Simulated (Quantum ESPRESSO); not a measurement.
# 1T-ZrS2, layer by layer, part 5 of 7

Wanted: polarisability and band edges of 1T-ZrS2, layer by layer.

Quantum ESPRESSO 7.5; plane-wave DFT, PBE, GBRV ultrasoft pseudopotentials.

So far. Step 7 (Electrostatic potential, 1 layer): The slope in the vacuum is 0.100 eV/Å for an applied 0.10 V/Å, as it should be. Step 8 (Bands along a path, 1 layer: no field): Along this path the valence top lies at Γ and the conduction bottom at M.

## Step 10: Variable-cell relaxation, 2 layers

Level of this step: plane-wave DFT, PBE-D3(BJ), GBRV ultrasoft pseudopotentials (Quantum ESPRESSO 7.5).

System of this step: 1T-ZrS2, 2 layers, AA stacking. The cell holds 6 atoms: 4 S and 2 Zr. Its edges and angles: a = 3.680 Å, b = 3.680 Å, c = 26.602 Å, α = 90.0°, β = 90.0°, γ = 120.0°. It derives from ZrS2. Vacuum lies along c.

Input file n2.relax.in:

```
&control
  prefix = 'n2.relax'
  outdir = './out'
  pseudo_dir = './pseudo'
  nstep = 50
  forc_conv_thr = 0.0004
  calculation = 'vc-relax'
  etot_conv_thr = 1e-06
/
&system
  ibrav = 0
  nat = 6
  ntyp = 2
  ecutwfc = 50
  ecutrho = 250
  vdw_corr = 'grimme-d3'
  dftd3_version = 4
  occupations = 'smearing'
  smearing = 'fd'
  degauss = 0.004
/
&electrons
  conv_thr = 1e-09
  mixing_beta = 0.4
  electron_maxstep = 120
  mixing_mode = 'plain'
/
&ions
/
&cell
  cell_dofree = '2Dxy'
  press_conv_thr = 0.3
/
ATOMIC_SPECIES
  S   32.0600  s_pbe_v1.4.uspp.F.UPF
  Zr  91.2240  zr_pbe_v1.uspp.F.UPF
CELL_PARAMETERS angstrom
  3.68000000000000 0.00000000000000 0.00000000000000
  -1.84000000000000 3.18697348592673 0.00000000000000
  0.00000000000000 0.00000000000000 26.60160826033059
ATOMIC_POSITIONS crystal
  S   0.666666666667 0.333333333333 0.319529553131
  Zr  0.000000000000 0.000000000000 0.378751614056
  S   0.333333333333 0.666666666667 0.437973674980
  S   0.666666666667 0.333333333333 0.562026325020
  Zr  0.000000000000 0.000000000000 0.621248385944
  S   0.333333333333 0.666666666667 0.680470446869
K_POINTS automatic
  12 12 1 0 0 0
```

Launch:

```console
$ OMP_NUM_THREADS=1 mpirun -n 4 pw.x -nk 4 -in n2.relax.in > n2.relax.out
```

What it wrote:

```text
[banner, memory and clock lines left out]
Program PWSCF v.7.5 starts

          URL

     Message from routine setup:
     using ibrav=0 with symmetry is DISCOURAGED, use correct ibrav instead

     G-vector sticks info

     bravais-lattice index     =            0
     lattice parameter (alat)  =       6.9542  a.u.
     unit-cell volume          =    2105.3813 (a.u.)^3
     number of atoms/cell      =            6
     number of atomic types    =            2
     number of electrons       =        48.00
     number of Kohn-Sham states=           29
     kinetic-energy cutoff     =      50.0000  Ry
     charge density cutoff     =     250.0000  Ry
     scf convergence threshold =      1.0E-09
     mixing beta               =       0.4000
     number of iterations used =            8  plain     mixing
     energy convergence thresh.=      1.0E-06
     force convergence thresh. =      4.0E-04
     press convergence thresh. =      3.0E-01
     Exchange-correlation= SLA  PW   PBE  PBE
                           (   1   4   3   4   0   0   0)
     nstep                     =           50

     celldm(1)=   6.954192  celldm(2)=   0.000000  celldm(3)=   0.000000
     celldm(4)=   0.000000  celldm(5)=   0.000000  celldm(6)=   0.000000

     crystal axes: (cart. coord. in units of alat)
               a(1) = (   1.000000   0.000000   0.000000 )
               a(2) = (  -0.500000   0.866025   0.000000 )
               a(3) = (   0.000000   0.000000   7.228698 )

     reciprocal axes: (cart. coord. in units 2 pi/alat)
               b(1) = (  1.000000  0.577350 -0.000000 )
               b(2) = (  0.000000  1.154701  0.000000 )
               b(3) = (  0.000000 -0.000000  0.138338 )

     PseudoPot. # 1 for S  read from file:
     ./pseudo/s_pbe_v1.4.uspp.F.UPF
     Pseudo is Ultrasoft + core correction, Zval =  6.0
     Generated by new atomic code, or converted to UPF format
     Using radial grid of  907 points,  6 beta functions with:
                l(1) =   0
                l(2) =   0
                l(3) =   1
                l(4) =   1
                l(5) =   2
                l(6) =   2
     Q(r) pseudized with  8 coefficients,  rinner =    1.300   1.300   1.300
                                                       1.300   1.300

     PseudoPot. # 2 for Zr read from file:
     ./pseudo/zr_pbe_v1.uspp.F.UPF
     Pseudo is Ultrasoft + core correction, Zval = 12.0
     Generated by new atomic code, or converted to UPF format
     Using radial grid of  887 points,  6 beta functions with:
                l(1) =   0
                l(2) =   0
                l(3) =   1
                l(4) =   1
                l(5) =   2
                l(6) =   2
     Q(r) pseudized with  6 coefficients,  rinner =    1.200   1.200   1.200
                                                       1.200   1.200

     atomic species   valence    mass     pseudopotential
     S                 6.00    32.06000     S ( 1.00)
     Zr               12.00    91.22400     Zr( 1.00)

     12 Sym. Ops., with inversion, found

   Cartesian axes

     site n.     atom                  positions (alat units)
         1        S      tau(   1) = (   0.5000000   0.2886751   2.3097826  )
         2        Zr     tau(   2) = (   0.0000000   0.0000000   2.7378810  )
         3        S      tau(   3) = (  -0.0000000   0.5773503   3.1659794  )
         4        S      tau(   4) = (   0.5000000   0.2886751   4.0627185  )
         5        Zr     tau(   5) = (   0.0000000   0.0000000   4.4908169  )
         6        S      tau(   6) = (  -0.0000000   0.5773503   4.9189153  )

     DFT-D3 Dispersion Correction (3-body terms):
       Reference C6 values for interpolation:

         atom   Coordination number   C6
         S          0.000           268.01
         S          0.995           261.99
         S          1.990           251.62
         Zr         0.000          3645.44
         Zr         1.935          1137.36
         Zr         3.911           917.38

       Values used:

         atom   Coordination number  R0_AB[au]  C6      C8
         S          3.068            3.128    251.62  12327.26
         Zr         9.078            3.836    917.38 152111.45
         S          3.099            3.128    251.62  12327.26
         S          3.099            3.128    251.62  12327.26
         Zr         9.078            3.836    917.38 152111.45
         S          3.068            3.128    251.62  12327.26

         Molecular C6 ( Ry / a.u.^6 ) =     15314.16

     number of k points=    19  Fermi-Dirac smearing, width (Ry)=  0.0040
                       cart. coord. in units 2pi/alat
        k(    1) = (   0.0000000   0.0000000   0.0000000), wk =   0.0138889
        k(    2) = (   0.0000000   0.0962250   0.0000000), wk =   0.0833333
        k(    3) = (   0.0000000   0.1924501   0.0000000), wk =   0.0833333
        k(    4) = (   0.0000000   0.2886751   0.0000000), wk =   0.0833333
        k(    5) = (   0.0000000   0.3849002   0.0000000), wk =   0.0833333
        k(    6) = (   0.0000000   0.4811252   0.0000000), wk =   0.0833333
        k(    7) = (   0.0000000  -0.5773503   0.0000000), wk =   0.0416667
        k(    8) = (   0.0833333   0.1443376   0.0000000), wk =   0.0833333
        k(    9) = (   0.0833333   0.2405626   0.0000000), wk =   0.1666667
        k(   10) = (   0.0833333   0.3367877   0.0000000), wk =   0.1666667
        k(   11) = (   0.0833333   0.4330127   0.0000000), wk =   0.1666667
        k(   12) = (   0.0833333   0.5292377   0.0000000), wk =   0.1666667
        k(   13) = (   0.1666667   0.2886751   0.0000000), wk =   0.0833333
        k(   14) = (   0.1666667   0.3849002   0.0000000), wk =   0.1666667
        k(   15) = (   0.1666667   0.4811252   0.0000000), wk =   0.1666667
        k(   16) = (   0.1666667   0.5773503   0.0000000), wk =   0.0833333
        k(   17) = (   0.2500000   0.4330127   0.0000000), wk =   0.0833333
        k(   18) = (   0.2500000   0.5292377   0.0000000), wk =   0.1666667
        k(   19) = (   0.3333333   0.5773503   0.0000000), wk =   0.0277778

     Dense  grid:   140827 G-vectors     FFT dimensions: (  36,  36, 256)

     Smooth grid:   100727 G-vectors     FFT dimensions: (  32,  32, 240)

     Check: negative core charge=   -0.000001

     Initial potential from superposition of free atoms

     starting charge      47.9956, renormalised to      48.0000

     negative rho (up, down):  1.202E-01 0.000E+00
     Starting wfcs are   42 randomized atomic wfcs

     per-process dynamical memory:   131.1 Mb

     Self-consistent Calculation

[...]
new conv_thr            =       0.0000000003 Ry

     new unit-cell volume =   2064.01067 a.u.^3 (   305.85483 Ang^3 )
     density =      1.68678 g/cm^3

CELL_PARAMETERS (angstrom)
   3.643664706  -0.000000000   0.000000000
  -1.821832353   3.155506198   0.000000000
   0.000000000   0.000000000  26.601608260

ATOMIC_POSITIONS (crystal)
S                0.6666666667        0.3333333333        0.3378063704
Zr               0.0000000000        0.0000000000        0.3919374335
S                0.3333333333        0.6666666667        0.4459035877
S                0.6666666667        0.3333333333        0.5540964123
Zr              -0.0000000000       -0.0000000000        0.6080625665
S                0.3333333333        0.6666666667        0.6621936296

     XML data file
     NEW-OLD atomic charge density approx. for the potential
     New effective cutoffs (rho, wfc):  254.87   50.98

     Check: negative core charge=   -0.000001

     negative rho (up, down):  1.288E-01 0.000E+00

     per-process dynamical memory:   144.0 Mb

     Self-consistent Calculation

     iteration #  1     ecut=    50.00 Ry     beta= 0.40
     Davidson diagonalization with overlap
     ethr =  1.00E-06,  avg # of iterations =  7.0

     negative rho (up, down):  1.288E-01 0.000E+00

     total energy              =    -295.51059778 Ry
     estimated scf accuracy    <       0.00010747 Ry

     iteration #  2     ecut=    50.00 Ry     beta= 0.40
     Davidson diagonalization with overlap
     ethr =  2.24E-07,  avg # of iterations =  3.0

     negative rho (up, down):  1.288E-01 0.000E+00

     total energy              =    -295.51061101 Ry
     estimated scf accuracy    <       0.00011627 Ry

     iteration #  3     ecut=    50.00 Ry     beta= 0.40
     Davidson diagonalization with overlap
     ethr =  2.24E-07,  avg # of iterations =  2.1

     negative rho (up, down):  1.288E-01 0.000E+00

     total energy              =    -295.51062788 Ry
     estimated scf accuracy    <       0.00002196 Ry

     iteration #  4     ecut=    50.00 Ry     beta= 0.40
     Davidson diagonalization with overlap
     ethr =  4.57E-08,  avg # of iterations =  2.0

     negative rho (up, down):  1.288E-01 0.000E+00

     total energy              =    -295.51063071 Ry
     estimated scf accuracy    <       0.00000303 Ry

     iteration #  5     ecut=    50.00 Ry     beta= 0.40
     Davidson diagonalization with overlap
     ethr =  6.32E-09,  avg # of iterations =  4.0

     negative rho (up, down):  1.288E-01 0.000E+00

     total energy              =    -295.51063067 Ry
     estimated scf accuracy    <       0.00000198 Ry

     iteration #  6     ecut=    50.00 Ry     beta= 0.40
     Davidson diagonalization with overlap
     ethr =  4.13E-09,  avg # of iterations =  2.5

     negative rho (up, down):  1.288E-01 0.000E+00

     total energy              =    -295.51063113 Ry
     estimated scf accuracy    <       0.00000055 Ry

     iteration #  7     ecut=    50.00 Ry     beta= 0.40
     Davidson diagonalization with overlap
     ethr =  1.14E-09,  avg # of iterations =  2.0

     negative rho (up, down):  1.288E-01 0.000E+00

     total energy              =    -295.51063122 Ry
     estimated scf accuracy    <       0.00000002 Ry

     iteration #  8     ecut=    50.00 Ry     beta= 0.40
     Davidson diagonalization with overlap
     ethr =  4.63E-11,  avg # of iterations =  4.0

     negative rho (up, down):  1.288E-01 0.000E+00

     total energy              =    -295.51063123 Ry
     estimated scf accuracy    <          7.1E-09 Ry

     iteration #  9     ecut=    50.00 Ry     beta= 0.40
     Davidson diagonalization with overlap
     ethr =  1.48E-11,  avg # of iterations =  2.0

     negative rho (up, down):  1.288E-01 0.000E+00

     End of self-consistent calculation

          k = 0.0000 0.0000 0.0000 ( 12563 PWs)   bands (ev):

   -49.2551 -49.2551 -27.3377 -27.3373 -27.1733 -27.1733 -27.1732 -27.1732
   -13.0602 -12.8847 -11.8662 -11.6313  -4.6090  -3.9711  -3.1724  -3.1724
    -3.1463  -3.1463  -1.7282  -0.7537  -0.5209  -0.5209  -0.4338  -0.4338
     1.2246   1.2246   1.2481   1.2481   2.1476

          k = 0.0000 0.0972 0.0000 ( 12563 PWs)   bands (ev):

   -49.2537 -49.2536 -27.3335 -27.3330 -27.1929 -27.1929 -27.1774 -27.1774
   -12.9861 -12.8114 -11.8728 -11.6487  -4.5225  -3.9038  -3.3444  -3.2516
    -3.1307  -3.0989  -1.4902  -1.0192  -0.9059  -0.7353  -0.6416  -0.6345
     1.2938   1.3284   1.4788   1.5048   2.2314

          k = 0.0000 0.1944 0.0000 ( 12545 PWs)   bands (ev):

   -49.2498 -49.2498 -27.3219 -27.3215 -27.2460 -27.2460 -27.1888 -27.1888
   -12.7798 -12.6084 -11.8885 -11.6947  -4.3034  -3.7637  -3.6305  -3.3486
    -3.0287  -2.9821  -1.9452  -1.8533  -1.1152  -1.0909  -1.0003  -0.5849
     1.2435   1.2718   1.9870   1.9927   2.4683

          k = 0.0000 0.2916 0.0000 ( 12552 PWs)   bands (ev):

   -49.2445 -49.2445 -27.3204 -27.3203 -27.3032 -27.3029 -27.2043 -27.2043
   -12.4946 -12.3324 -11.8950 -11.7441  -4.1699  -3.7701  -3.6095  -3.3378
    -2.9346  -2.8671  -2.8446  -2.5874  -1.4032  -1.2779  -1.0675  -0.7372
     1.0491   1.0934   2.4232   2.4600   2.7490

          k = 0.0000 0.3887 0.0000 ( 12578 PWs)   bands (ev):

   -49.2393 -49.2393 -27.3890 -27.3889 -27.2889 -27.2886 -27.2197 -27.2197
   -12.2478 -12.1130 -11.8315 -11.7205  -4.3131  -4.0813  -3.7153  -3.3670
    -3.0656  -2.9170  -2.8295  -2.5565  -1.5167  -1.4802  -1.3779  -1.0221
     0.8460   0.9249   2.7303   2.7775   3.0083

          k = 0.0000 0.4859 0.0000 ( 12578 PWs)   bands (ev):

   -49.2354 -49.2354 -27.4397 -27.4396 -27.2771 -27.2769 -27.2310 -27.2309
   -12.1558 -12.0690 -11.6624 -11.5781  -4.6842  -4.5721  -3.6531  -3.2493
    -2.9558  -2.8566  -2.7607  -2.5280  -1.8474  -1.5126  -1.3575  -1.2776
     0.7101   0.8041   2.9333   2.9582   3.2303

          k =-0.0000-0.5831 0.0000 ( 12594 PWs)   bands (ev):

   -49.2340 -49.2340 -27.4582 -27.4581 -27.2728 -27.2726 -27.2351 -27.2350
   -12.1400 -12.0765 -11.5694 -11.5038  -4.8500  -4.7774  -3.4930  -3.1296
    -2.9790  -2.8763  -2.7578  -2.6418  -1.9141  -1.4970  -1.3341  -1.3244
     0.6575   0.7569   3.0129   3.0198   3.3263

          k = 0.0842 0.1458 0.0000 ( 12533 PWs)   bands (ev):

   -49.2510 -49.2510 -27.3255 -27.3251 -27.2283 -27.2283 -27.1862 -27.1862
   -12.8455 -12.6728 -11.8842 -11.6808  -4.3653  -3.7974  -3.5606  -3.3390
    -3.0562  -3.0437  -1.5742  -1.5570  -1.2054  -1.0588  -1.0330  -0.5783
     1.5445   1.5800   1.5808   1.5886   2.4321

          k = 0.0842 0.2430 0.0000 ( 12512 PWs)   bands (ev):

   -49.2465 -49.2465 -27.3121 -27.3118 -27.2878 -27.2877 -27.2022 -27.2022
   -12.5960 -12.4290 -11.8988 -11.7325  -4.1604  -3.7132  -3.6785  -3.3352
    -3.0248  -2.9973  -2.3738  -2.2251  -1.5273  -1.4251  -0.9742  -0.6586
     1.4011   1.4372   1.9916   2.0443   2.7650

          k = 0.0842 0.3401 0.0000 ( 12556 PWs)   bands (ev):

   -49.2412 -49.2412 -27.3566 -27.3565 -27.2952 -27.2949 -27.2207 -27.2207
   -12.3141 -12.1616 -11.8849 -11.7639  -4.1525  -3.8274  -3.6255  -3.4014
    -3.2281  -2.9085  -2.7613  -2.5298  -1.7535  -1.6183  -1.1926  -0.8968
     1.1720   1.2560   2.3573   2.4506   3.0644

          k = 0.0842 0.4373 0.0000 ( 12576 PWs)   bands (ev):

   -49.2366 -49.2366 -27.4143 -27.4143 -27.2812 -27.2810 -27.2368 -27.2368
   -12.1465 -12.0365 -11.7629 -11.6723  -4.4307  -4.2855  -3.7613  -3.4147
    -2.9239  -2.8773  -2.7907  -2.4640  -1.8139  -1.6880  -1.6001  -1.2001
     1.0020   1.1119   2.6850   2.7549   3.2073

          k = 0.0842 0.5345 0.0000 ( 12579 PWs)   bands (ev):

   -49.2340 -49.2340 -27.4474 -27.4473 -27.2730 -27.2727 -27.2463 -27.2462
   -12.1078 -12.0400 -11.6088 -11.5434  -4.7251  -4.6499  -3.6092  -3.3280
    -2.9234  -2.7712  -2.6903  -2.5715  -1.8669  -1.7983  -1.6362  -1.3585
     0.9008   1.0222   2.9383   2.9545   3.2385

          k = 0.1683 0.2916 0.0000 ( 12548 PWs)   bands (ev):

   -49.2419 -49.2419 -27.3393 -27.3392 -27.2983 -27.2980 -27.2258 -27.2257
   -12.3372 -12.1782 -11.9045 -11.7809  -4.0692  -3.7092  -3.5248  -3.5117
    -3.2933  -2.9569  -2.5600
[key lines of the parts left out:]
the Fermi energy is     0.0998 ev
convergence has been achieved in  13 iterations
```

It took 37 min on 4 MPI ranks of Arm Neoverse N1, shared host; peak memory 1.2 GiB; 2.5 h of CPU time.

Relaxation path (22 of 25):

| step | energy less that of the first step (eV) | largest force (eV/Å) | volume (Å³) |
| --- | --- | --- | --- |
| 1 | 0.0000 | 1.3673 | 311.99 |
| 2 | -0.1727 | 1.0341 | 309.03 |
| 3 | -0.2993 | 0.6489 | 305.96 |
| 4 | -0.3639 | 0.0411 | 301.84 |
| 6 | -0.3665 | 0.0966 | 303.08 |
| 7 | -0.3684 | 0.0983 | 304.04 |
| 8 | -0.3707 | 0.0783 | 305.50 |
| 9 | -0.3717 | 0.0428 | 306.56 |
| 10 | -0.3721 | 0.0531 | 306.74 |
| 11 | -0.3727 | 0.0740 | 306.79 |
| 12 | -0.3736 | 0.0989 | 306.78 |
| 14 | -0.3776 | 0.1620 | 306.73 |
| 15 | -0.3813 | 0.2038 | 306.72 |
| 16 | -0.3866 | 0.2522 | 306.68 |
| 17 | -0.3944 | 0.3051 | 306.52 |
| 18 | -0.4040 | 0.3517 | 306.38 |
| 19 | -0.4107 | 0.3232 | 306.06 |
| 20 | -0.4177 | 0.2512 | 305.85 |
| 22 | -0.4276 | 0.0026 | 305.71 |
| 23 | -0.4276 | 0.0012 | 305.77 |
| 24 | -0.4276 | 0.0005 | 305.80 |
| 25 | -0.4275 | 0.0006 | 305.80 |

| cell as run | before | after | change |
| --- | --- | --- | --- |
| a (Å) | 3.680 | 3.643 | -1.0 % |
| b (Å) | 3.680 | 3.643 | -1.0 % |

The atoms that moved most (Å, along periodic axes as changes of fractional coordinates times the final cell, across vacuum about the mean position):

| atom | dx | dy | dz | length |
| --- | --- | --- | --- | --- |
| S6 | 0.000 | 0.000 | -0.457 | 0.457 |
| S1 | 0.000 | 0.000 | 0.457 | 0.457 |
| Zr5 | 0.000 | 0.000 | -0.342 | 0.342 |
| Zr2 | 0.000 | 0.000 | 0.342 | 0.342 |
| S3 | 0.000 | 0.000 | 0.223 | 0.223 |
| S4 | 0.000 | 0.000 | -0.223 | 0.223 |

Final coordinates:

```cif
data_structure
_symmetry_space_group_name_H-M 'P 1'
_symmetry_Int_Tables_number 1
_cell_length_a 3.6433
_cell_length_b 3.6433
_cell_length_c 26.6016
_cell_angle_alpha 90.000
_cell_angle_beta 90.000
_cell_angle_gamma 120.000
_cell_volume 305.80
loop_
_atom_site_label
_atom_site_type_symbol
_atom_site_fract_x
_atom_site_fract_y
_atom_site_fract_z
_atom_site_occupancy
S1 S 0.66667 0.33333 0.33670 1
Zr2 Zr 0.00000 0.00000 0.39159 1
S3 S 0.33333 0.66667 0.44637 1
S4 S 0.66667 0.33333 0.55363 1
Zr5 Zr 0.00000 0.00000 0.60841 1
S6 S 0.33333 0.66667 0.66330 1
```

 The last row is no step: it is a fresh SCF in the final cell with a new plane-wave basis, +0 meV from the row before.

This step gave:

- free energy: -4020.6368 eV
- Fermi energy: 0.0802 eV

(Part 5 of 7 ends here.)

[Logs are printed without paths, hosts, clocks, repeated set-up lines and the standing remarks that a program may print on its own settings, such as how far it seeks lower states.]

[Hosts, paths, dates, database ids (printed as entryN), source tags and the programs' standing remarks are cut or masked in the printed files.]

[Maps of the electrostatic potential energy from the unnamed code leave out the sawtooth potential of an applied field or a dipole correction, so their vacuum need not be flat; planar profiles and work functions include it.]
